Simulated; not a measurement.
# Simulated STM of 1T-PtS2, 3 layers, AA

Wanted: filled- and empty-state images of 1T-PtS2, 3 layers, AA.

Method: plane-wave DFT, r2SCAN-D4, built-in PAW, in the first sound run; inputs show where later runs differ.

**1. The starting structure**

The cell holds 9 atoms: 6 S and 3 Pt. Cell: a = 3.570 Å, b = 3.570 Å, c = 55.042 Å, α = 90.0°, β = 90.0°, γ = 120.0°. Vacuum lies along c.

**2. Relaxation**

The starting cell is a guess, so the in-plane lattice and the atoms are relaxed first, with the slab cut off from its images along the normal.

File input.yaml:

```yaml
crystal:
  lattice:
    - [3.57, 0.0, 0.0]
    - [-1.785, 3.0917106915, 0.0]
    - [0.0, 0.0, 55.0422591826]
  atoms:
    - { symbol: S, position: [0.6666666667, 0.3333333333, 0.390608967] }
    - { symbol: Pt, position: [0.0, 0.0, 0.4089047858] }
    - { symbol: S, position: [0.3333333333, 0.6666666667, 0.4272006045] }
    - { symbol: S, position: [0.6666666667, 0.3333333333, 0.4817041813] }
    - { symbol: Pt, position: [0.0, 0.0, 0.5] }
    - { symbol: S, position: [0.3333333333, 0.6666666667, 0.5182958187] }
    - { symbol: S, position: [0.6666666667, 0.3333333333, 0.5727993955] }
    - { symbol: Pt, position: [0.0, 0.0, 0.5910952142] }
    - { symbol: S, position: [0.3333333333, 0.6666666667, 0.609391033] }
  periodic: [true, true, false]
kpoints:
  mp_grid: { grid: [9, 9, 1] }
hamiltonian:
  xc: r2scan
  dispersion: d4
scf:
  occupations: { method: fermi_dirac, width: 0.05 }
  convergence: { dr2_threshold: 1.0e-09 }
relax:
  f_tol: 0.015
  max_steps: 90
  cell: {}
output:
  write_potential: true
  write_density: true
  volumetric_format: npy
```

Command:

```
dft run input.yaml --threads 4 --pin off --max-ram 6144MiB --backend cpu --events-out ev --progress --plain --runs-dir out
```

Numbers of over 12 decimals in the logs are rounded to 6 here.

Output:

```text
Warning: relax.cell: scf.convergence.dr2_threshold = 1e-9 eV is looser than the 1.85238092456e-10 eV advised for a relaxation that steers and ends on the stress (1e-10 eV for each atom of the cell: 9, times the square of relax.cell.stress_2d_tol = 0.05 N/m over 22.0 Å (the atoms' height at the walk's start and 5 Å past either face), 2.268e-2 GPa, over a crystal's default 0.05). What an SCF threshold leaves in a stress goes as its square root, and in the free energy as the threshold itself, and one threshold admits the most on a small cell: [figures from the program's tests cut] Set scf.convergence.dr2_threshold to 1.85238092456e-10 eV or tighter. [rest of the remark cut]
Engine: dft, aarch64-unknown-linux-gnu
Pseudopotentials: kind: paw
Pseudopotential: S, paw, valence charge 6, recommended cutoff 500 eV (meta_gga), S.paw
Pseudopotential: Pt, paw, valence charge 18, recommended cutoff 500 eV (meta_gga), Pt.paw
Functional definition: r2SCAN
  parameter k0 = 0.174
  parameter k1 = 0.065
  parameter a1 = 4.9479
  exchange = r2scan_x(k0 = k0, k1 = k1, a1 = a1)
  correlation = r2scan_c
Crystal: 9 atoms, lattice volume = 607.524 Å³
Basis set: ecut = 500 eV, 15597 PW (Γ), exchange–correlation on 108×108×1620 points (64 copies of the dense FFT grid, shifted against one another)
Bands: 54, of which v1, the nominal top of the filled ones, is band 45 counted from 1 (44 counted from 0)
Symmetry: 12 space group operations
Space group: P-3m1 (ITA 164), of the structure as read, at distance tolerance 8.5e-5 Å
k-points: 12 of 81
Non-local potential: S, projectors of the file, l = 0: 2, l = 1: 2, l = 2: 2
Non-local potential: Pt, projectors of the file, l = 0: 3, l = 1: 2, l = 2: 2, l = 3: 1
PAW form: soft (Blöchl's): semilocal exchange-correlation on the pseudo side does not see the compensation charge
PAW frozen core: S, regenerated for the run's functional (the file was generated under x = pbe(κ = 0.804, μ = 0.219515), c = pbe(β = 0.066725))
PAW frozen core: Pt, regenerated for the run's functional (the file was generated under x = pbe(κ = 0.804, μ = 0.219515), c = pbe(β = 0.066725))
PAW one-centre angular grid: S, 302 points (default); XC on 160 Gauss nodes
PAW one-centre angular grid: Pt, 590 points (default); XC on 160 Gauss nodes
Initial density: superposition of atomic densities (neutral atoms: chi_scale 0, normalization atom), corrected by the library's trained network
Initial wavefunctions: pseudopotential atomic-orbital guess
Functional: x = r2scan, c = r2scan; τ floored in thin density (d = 2e-4 eV/Å³)
SCF iter   1: F=—  HF=-43048.402179 eV  |F-HF|=—  |Δ(HF+E_count)|=         —  Δρ=5.17e-3  dr2=2.12e-1  dr2_τ=3.05e-1  ethr=1.77e-3  ⟨swp⟩=20.2  Hψ=5274  notcnv=0
preconditioner: auto → Resta (q_TF=auto, 1.985 Å⁻¹)  ε∞=2.5  [insulator: Δε(μ)=1.313 eV  Ē_g=9.886 eV  σ=0.050 eV  W_gap=1.00  n_scr=34 (ndim 8)  ℏωp=12.2 eV  f_vac=0.718  D(μ)=0.00/eV (n_scr^D=0)  ε∞_Penn≈2.5  vacuum switching on, ρ_ref=7.1e-3 e/Å³]
SCF iter   2: F=—  HF=-43048.507660 eV  |F-HF|=—  |Δ(HF+E_count)|=   1.05e-1  Δρ=3.47e-3  dr2=5.94e-2  dr2_τ=1.90e-2  ethr=2.35e-4  ⟨swp⟩=4.3  Hψ=1747  notcnv=0  defer=24
SCF iter   3: F=—  HF=-43048.500603 eV  |F-HF|=—  |Δ(HF+E_count)|=   7.06e-3  Δρ=1.73e-3  dr2=5.77e-3  dr2_τ=3.58e-4  ethr=6.60e-5  ⟨swp⟩=2.5  Hψ=1193  notcnv=0  defer=24
SCF iter   4: F=—  HF=-43048.503638 eV  |F-HF|=—  |Δ(HF+E_count)|=   3.04e-3  Δρ=2.00e-4  dr2=1.33e-3  dr2_τ=4.49e-5  ethr=6.42e-6  ⟨swp⟩=3.5  Hψ=1643  notcnv=0  defer=24
SCF iter   5: F=—  HF=-43048.503587 eV  |F-HF|=—  |Δ(HF+E_count)|=   5.05e-5  Δρ=1.20e-4  dr2=4.31e-4  dr2_τ=1.17e-5  ethr=1.47e-6  ⟨swp⟩=2.8  Hψ=1135  notcnv=0  defer=24
SCF iter   6: F=—  HF=-43048.503583 eV  |F-HF|=—  |Δ(HF+E_count)|=   4.75e-6  Δρ=4.94e-5  dr2=6.21e-5  dr2_τ=5.39e-7  ethr=4.79e-7  ⟨swp⟩=2.6  Hψ=970  notcnv=0  defer=24
SCF iter   7: F=—  HF=-43048.503601 eV  |F-HF|=—  |Δ(HF+E_count)|=   1.84e-5  Δρ=1.19e-5  dr2=1.36e-6  dr2_τ=1.28e-7  ethr=6.91e-8  ⟨swp⟩=3.1  Hψ=1241  notcnv=0  defer=24
SCF iter   8: F=—  HF=-43048.504009 eV  |F-HF|=—  |Δ(HF+E_count)|=   4.08e-4  Δρ=7.09e-6  dr2=4.98e-7  dr2_τ=5.83e-8  ethr=1.51e-9  ⟨swp⟩=3.4  Hψ=1644  notcnv=0  defer=24
SCF iter   9: F=—  HF=-43048.504010 eV  |F-HF|=—  |Δ(HF+E_count)|=   4.08e-7  Δρ=4.12e-6  dr2=1.72e-7  dr2_τ=2.96e-8  ethr=5.53e-10  ⟨swp⟩=2.7  Hψ=1271  notcnv=0  defer=24
SCF iter  10: F=—  HF=-43048.504010 eV  |F-HF|=—  |Δ(HF+E_count)|=   3.73e-8  Δρ=1.22e-6  dr2=1.68e-8  dr2_τ=2.81e-10  ethr=1.91e-10  ⟨swp⟩=2.9  Hψ=1200  notcnv=0  defer=24
SCF iter  11: F=—  HF=-43048.504010 eV  |F-HF|=—  |Δ(HF+E_count)|=   1.30e-8  Δρ=3.00e-7  dr2=1.11e-9  dr2_τ=2.94e-11  ethr=1.86e-11  ⟨swp⟩=3.2  Hψ=1448  notcnv=0  defer=24
SCF iter  12: F=-43048.504010 eV  HF=-43048.504010 eV  |F-HF|=6.77e-10  |Δ(HF+E_count)|=   1.08e-9  Δρ=1.11e-7  dr2=1.14e-10  dr2_τ=1.36e-11  ethr=1.11e-12  ⟨swp⟩=12.2  Hψ=5465  notcnv=0
SCF 1 converged in 12 iterations: F = -43048.504010 eV  dr2 = 1.14e-10
  greatest PAW one-centre occupation: 1.000 electrons in one spin orbital (limit 2), on the Pt atom at site 4 (counted from 0), in its partial waves of l = 0
relax step   1: F+E_penalty+E_count = -43048.50400958 eV  Δ(F+E_penalty+E_count) = +0.000e0 eV  max|allowed force component| = 3.180e0 eV/Å  Δτ_max = 0.0000 Å  P = +27.802 N/m  Ω = 607.524 Å³  fix = [c, alpha, beta]  reactions: c +0.000 N/m  (12 SCF iters, accepted)
Crystal: 9 atoms, lattice volume = 609.862 Å³
Basis set: ecut = 500 eV, 15669 PW (Γ), exchange–correlation on 108×108×1620 points (64 copies of the dense FFT grid, shifted against one another)
Initial density: handed on by an earlier stage of this run
Initial wavefunctions: those handed on with the density
iter 1 solved again at ethr=2.80e-4 eV; its pass at ethr=3.10e-3 eV (dr2=2.52e-1 eV) is discarded
SCF iter   1: F=—  HF=-43050.332375 eV  |F-HF|=—  |Δ(HF+E_count)|=         —  Δρ=8.85e-3  dr2=2.64e-1  dr2_τ=7.74e-1  ethr=2.80e-4  ⟨swp⟩=3.2  Hψ=4478  notcnv=0
preconditioner: auto → Resta (q_TF=auto, 1.983 Å⁻¹)  ε∞=2.8  [insulator: Δε(μ)=0.978 eV  Ē_g=9.049 eV  σ=0.050 eV  W_gap=1.00  n_scr=34 (ndim 8)  ℏωp=12.2 eV  f_vac=0.712  D(μ)=0.00/eV (n_scr^D=0)  ε∞_Penn≈2.8  vacuum switching on, ρ_ref=5.9e-3 e/Å³]
SCF iter   2: F=—  HF=-43050.393073 eV  |F-HF|=—  |Δ(HF+E_count)|=   6.07e-2  Δρ=5.07e-3  dr2=1.36e-1  dr2_τ=1.22e-2  ethr=2.80e-4  ⟨swp⟩=5.3  Hψ=1315  notcnv=0
SCF iter   3: F=—  HF=-43050.397729 eV  |F-HF|=—  |Δ(HF+E_count)|=   4.66e-3  Δρ=2.66e-3  dr2=1.19e-1  dr2_τ=3.86e-3  ethr=1.52e-4  ⟨swp⟩=4.2  Hψ=1446  notcnv=0  defer=19
[...]
relax step   4: F+E_penalty+E_count = -43050.43717137 eV  Δ(F+E_penalty+E_count) = -3.727e-3 eV  max|allowed force component| = 4.314e-2 eV/Å  Δτ_max = 0.1132 Å  P = -0.437 N/m  Ω = 599.125 Å³  energy of the carried Pulay correction = +6.078e-4 eV  fix = [c, alpha, beta]  reactions: c -0.000 N/m  (13 SCF iters, accepted)
[...]
relax step   5: F+E_penalty+E_count = -43050.43752712 eV  Δ(F+E_penalty+E_count) = -3.557e-4 eV  max|allowed force component| = 1.504e-2 eV/Å  Δτ_max = 0.0094 Å  P = -0.095 N/m  Ω = 598.360 Å³  energy of the carried Pulay correction = +6.636e-4 eV  fix = [c, alpha, beta]  reactions: c -0.000 N/m  (10 SCF iters, accepted)
[...]
relax step   6: F+E_penalty+E_count = -43050.43756434 eV  Δ(F+E_penalty+E_count) = -3.723e-5 eV  max|allowed force component| = 8.108e-4 eV/Å  Δτ_max = 0.0023 Å  P = +0.002 N/m  Ω = 598.203 Å³  energy of the carried Pulay correction = +6.751e-4 eV  fix = [c, alpha, beta]  reactions: c +0.000 N/m  (9 SCF iters, accepted)
Initial wavefunctions: pseudopotential atomic-orbital guess (no wavefunctions were taken with the density)
iter 1 solved again at ethr=6.76e-8 eV; its pass at ethr=3.10e-3 eV (dr2=6.08e-5 eV) is discarded
SCF iter   1: F=—  HF=-43050.436595 eV  |F-HF|=—  |Δ(HF+E_count)|=         —  Δρ=1.42e-5  dr2=1.43e-7  dr2_τ=1.61e-6  ethr=6.76e-8  ⟨swp⟩=6.2  Hψ=8032  notcnv=0
preconditioner: auto → Resta (q_TF=auto, 1.990 Å⁻¹)  ε∞=2.9  [insulator: Δε(μ)=1.269 eV  Ē_g=9.050 eV  σ=0.050 eV  W_gap=1.00  n_scr=34 (ndim 8)  ℏωp=12.3 eV  f_vac=0.703  D(μ)=0.00/eV (n_scr^D=0)  ε∞_Penn≈2.9  vacuum switching on, ρ_ref=5.9e-3 e/Å³]
SCF iter   2: F=—  HF=-43050.436978 eV  |F-HF|=—  |Δ(HF+E_count)|=   3.83e-4  Δρ=7.08e-6  dr2=3.34e-8  dr2_τ=4.42e-8  ethr=1.59e-10  ⟨swp⟩=4.3  Hψ=2106  notcnv=0
SCF iter   3: F=—  HF=-43050.436978 eV  |F-HF|=—  |Δ(HF+E_count)|=   8.93e-8  Δρ=7.40e-7  dr2=1.80e-9  dr2_τ=1.30e-9  ethr=3.71e-11  ⟨swp⟩=2.9  Hψ=1391  notcnv=0
iter 4 met the thresholds in force, and the SCF goes on: an eigenvalue changes by 4.24 meV, over its tolerance of 1.14 meV (output.eigenvalues, Limitations)
SCF iter   4: F=-43050.436978 eV  HF=-43050.436978 eV  |F-HF|=2.33e-10  |Δ(HF+E_count)|=   1.32e-9  Δρ=2.69e-7  dr2=4.37e-10  dr2_τ=1.09e-10  ethr=1.11e-12  ⟨swp⟩=20.2  Hψ=6035  notcnv=0
iter 5 met the thresholds in force, and the SCF goes on: an eigenvalue changes by 3.54 meV, over its tolerance of 1.03 meV (output.eigenvalues, Limitations)
SCF iter   5: F=-43050.436978 eV  HF=-43050.436978 eV  |F-HF|=3.93e-10  |Δ(HF+E_count)|=  8.00e-11  Δρ=1.23e-7  dr2=3.90e-11  dr2_τ=1.37e-11  ethr=1.00e-12  ⟨swp⟩=7.7  Hψ=4286  notcnv=0
Mixer restart at iter 5: flushing history
SCF iter   6: F=-43050.436978 eV  HF=-43050.436978 eV  |F-HF|=2.04e-10  |Δ(HF+E_count)|=  2.11e-10  Δρ=1.14e-7  dr2=4.35e-10  dr2_τ=9.87e-12  ethr=1.00e-12  ⟨swp⟩=10.0  Hψ=4606  notcnv=0
SCF 7 converged in 6 iterations: F = -43050.436978 eV  dr2 = 4.35e-10
relax step   7: F+E_penalty+E_count = -43050.43697817 eV  Δ(F+E_penalty+E_count) = +5.862e-4 eV  max|allowed force component| = 8.709e-4 eV/Å  Δτ_max = 0.0000 Å  P = -0.008 N/m  Ω = 598.203 Å³  fix = [c, alpha, beta]  reactions: c -0.000 N/m  stress off target by 7.96e-3 N/m on what of the cell is left free  SCF on the basis re-selected at this cell (its energy is not comparable with the rows above)  (6 SCF iters)
basis re-selected at this cell: Δ(F+E_penalty+E_count) = +5.862e-4 eV, ΔP = -0.010 N/m vs the last step (what re-selecting the basis moved, of the pressure what is left beyond the Pulay correction that the steps carried, after the strain that the cell walked since its last selection, with what the two solves' SCF thresholds leave and, on support functions, any second-order correction that the steps lacked; it is no m [...]
WARN: The output density's exchange-correlation potential varies sharply where the density is thin. Do not read a vacuum level from v_tot or v_xc, or from such a field of the output density. On a cell that repeats whose density bears no net charge and no dipole along the vacuum's axis use v_es (v_loc + v_h of the components); under efield.dipole_correction with no amplitude use v_es + v_field, which holds any externa [...]
SCF converged after 6 iterations
an eigenvalue changed by more than its tolerance at an iteration that met the thresholds in force, so the SCF went on 2 times, its first undamped step at iteration 5: the last check found none over its tolerance
Free energy (F): -43050.436978 eV
Harris-Foulkes:  -43050.436978 eV  (|F-HF|=2.04e-10)
Internal energy: -43050.436977 eV  (E = F + TS)
E sigma→0 (E₀):  -43050.436978 eV
Entropy (-TS):   -0.000001 eV (-0.000 meV/atom)
Fermi energy:    -5.393296 eV
--- Per-component energies (eV) ---
  E_band       = -2507.325755
  E_kinetic    = 2548.392571
  E_local      = -597949.022178  (includes V_loc(G=0)·N_el)
  E_nonlocal   = 769.966231
  E_hartree    = 297265.633668
  E_xc         = -1299.973784
  E_vxc        = -1579.379234  (∫ρ·V_xc dr)
  E_paw        = -32093.691945  (= ΣΔE_a)
  E_vpaw       = -920.316282  (= ΣTr[D̂ρ^β])
  E_aug_tail   = 0.000472  (compensation charges beyond the density's cutoff)
  E_vtau       = 91.756410  (kinetic-family band-sum trace: ∫τ·v_τ [+ j·A + Jᵃ·Aᵃ] dr)
  E_ewald      = 287710.814364
  E_disp       = -1.203293  (pairwise vdW)
  E_core_change = -1.353084  (= ΣΔE_core)
  E_smearing   = -0.000001  (= −TS)
  E_closure    = -0.000000  (closes the sum)
  Σ components = -43050.436978   (vs F -43050.436978, Δ=0.00e0)
--- Forces (eV/Å), atoms counted from 1 ---
  atom   1  S      0.00000000     0.00000000    -0.00087091
  atom   2  Pt    -0.00000000    -0.00000000    -0.00014694
  atom   3  S     -0.00000000    -0.00000000     0.00063095
  atom   4  S      0.00000000     0.00000000    -0.00059490
  atom   5  Pt     0.00000000     0.00000000     0.00000000
  atom   6  S     -0.00000000    -0.00000000     0.00059490
  atom   7  S      0.00000000     0.00000000    -0.00063095
  atom   8  Pt     0.00000000     0.00000000     0.00014694
  atom   9  S     -0.00000000    -0.00000000     0.00087091
  max |Σ_I F_I| component: 9.25e-18 eV/Å
--- 2D stress c σ (N/m, compression-positive) ---
       -0.007964       0.000000       0.000000
        0.000000      -0.007964      -0.000000
        0.000000      -0.000000      -0.000000
  P = ½ c Tr σ = -0.0080 N/m
--- Band table (eV; the first three rows and the last of 12) ---
  k-point 0: bands = [... 41 lower, -6.8939, -6.8939, -6.6923, -6.1948, -3.3667, -3.3667, -3.1897, -3.1897, ... 5 higher]
  k-point 1: bands = [... 41 lower, -6.8286, -6.8130, -6.1426, -6.0143, -3.9765, -3.8601, -3.7391, -3.5868, ... 5 higher]
  k-point 2: bands = [... 41 lower, -6.9219, -6.9140, -6.5720, -6.1736, -4.7457, -4.5106, -4.1655, -3.8495, ... 5 higher]
  k-point 11: bands = [... 41 lower, -7.4809, -7.4809, -7.3206, -7.3206, -4.6295, -4.6295, -4.2252, -4.2252, ... 5 higher]
  the weakly bound empty levels are not read free of the cell's end (no_gap_told)
--- Relaxed structure (6 steps of the walk, 6 accepted, 1 SCFs on fresh bases) ---
  F+E_penalty+E_count = -43050.43697817 eV   max|allowed force component| = 8.709e-4 eV/Å   (the final SCF, on the basis selected at the relaxed cell)
  cell:  # Å, volume = 598.2028 Å³
    - [3.542508, 0.0, 0]
    - [-1.771254, 3.067902, 0]
    - [0, 0, 55.0422591826]
  atoms:
    - { symbol: S, position: [0.666667, 0.333333, 0.382550] }
    - { symbol: Pt, position: [0, 0, 0.405102] }
    - { symbol: S, position: [0.333333, 0.666667, 0.427353] }
    - { symbol: S, position: [0.666667, 0.333333, 0.477652] }
    - { symbol: Pt, position: [0, 0, 0.500000] }
    - { symbol: S, position: [0.333333, 0.666667, 0.522348] }
    - { symbol: S, position: [0.666667, 0.333333, 0.572647] }
    - { symbol: Pt, position: [0, 0, 0.594898] }
    - { symbol: S, position: [0.333333, 0.666667, 0.617450] }
```

Elapsed: 2.3 min, on 4 threads of Arm Neoverse V1, shared host; peak memory 2.4 GiB.

Relaxation path:

```csv
step,energy less that of the first step (eV),largest force component (eV/Å),volume (Å³)
1,0.0000,3.1800,607.52
2,-1.8889,0.3499,609.86
3,-1.9294,0.0459,599.64
4,-1.9332,0.0431,599.13
5,-1.9335,0.0150,598.36
6,-1.9336,0.0008,598.20
7*,-1.9330,0.0009,598.20
```

Relaxation steps marked * repeat the geometry before them on a plane-wave basis chosen anew for their cell, so energy and pressure can jump there.

The run keeps the 12 symmetry operations that it works with, so distortions that break them were not tested.

```csv
cell as run,before,after,change
a (Å),3.570,3.543,-0.8 %
b (Å),3.570,3.543,-0.8 %
```

The atoms that moved most (Å, along periodic axes as changes of fractional coordinates times the final cell, across vacuum about the mean position):

```csv
atom,dx,dy,dz,length
S1,0.000,0.000,-0.444,0.444
S9,0.000,0.000,0.444,0.444
S4,0.000,0.000,-0.223,0.223
S6,0.000,0.000,0.223,0.223
Pt8,0.000,0.000,0.209,0.209
Pt2,0.000,0.000,-0.209,0.209
S7,0.000,0.000,-0.008,0.008
S3,0.000,0.000,0.008,0.008
```

Final coordinates:

```cif
data_structure
_symmetry_space_group_name_H-M 'P 1'
_symmetry_Int_Tables_number 1
_cell_length_a 3.5425
_cell_length_b 3.5425
_cell_length_c 55.0423
_cell_angle_alpha 90.000
_cell_angle_beta 90.000
_cell_angle_gamma 120.000
_cell_volume 598.20
loop_
_atom_site_label
_atom_site_type_symbol
_atom_site_fract_x
_atom_site_fract_y
_atom_site_fract_z
_atom_site_occupancy
S1 S 0.66667 0.33333 0.38255 1
Pt2 Pt 0.00000 0.00000 0.40510 1
S3 S 0.33333 0.66667 0.42735 1
S4 S 0.66667 0.33333 0.47765 1
Pt5 Pt 0.00000 0.00000 0.50000 1
S6 S 0.33333 0.66667 0.52235 1
S7 S 0.66667 0.33333 0.57265 1
Pt8 Pt 0.00000 0.00000 0.59490 1
S9 S 0.33333 0.66667 0.61745 1
```

The lattice constant a goes from 3.570 to 3.543 Å.

(Part 1 of 3 ends here.)

[Logs are printed without paths, hosts, clocks, repeated set-up lines and the standing remarks that a program may print on its own settings, such as how far it seeks lower states.]

[Hosts, paths, dates, database ids (printed as entryN), source tags and the programs' standing remarks are cut or masked in the printed files.]
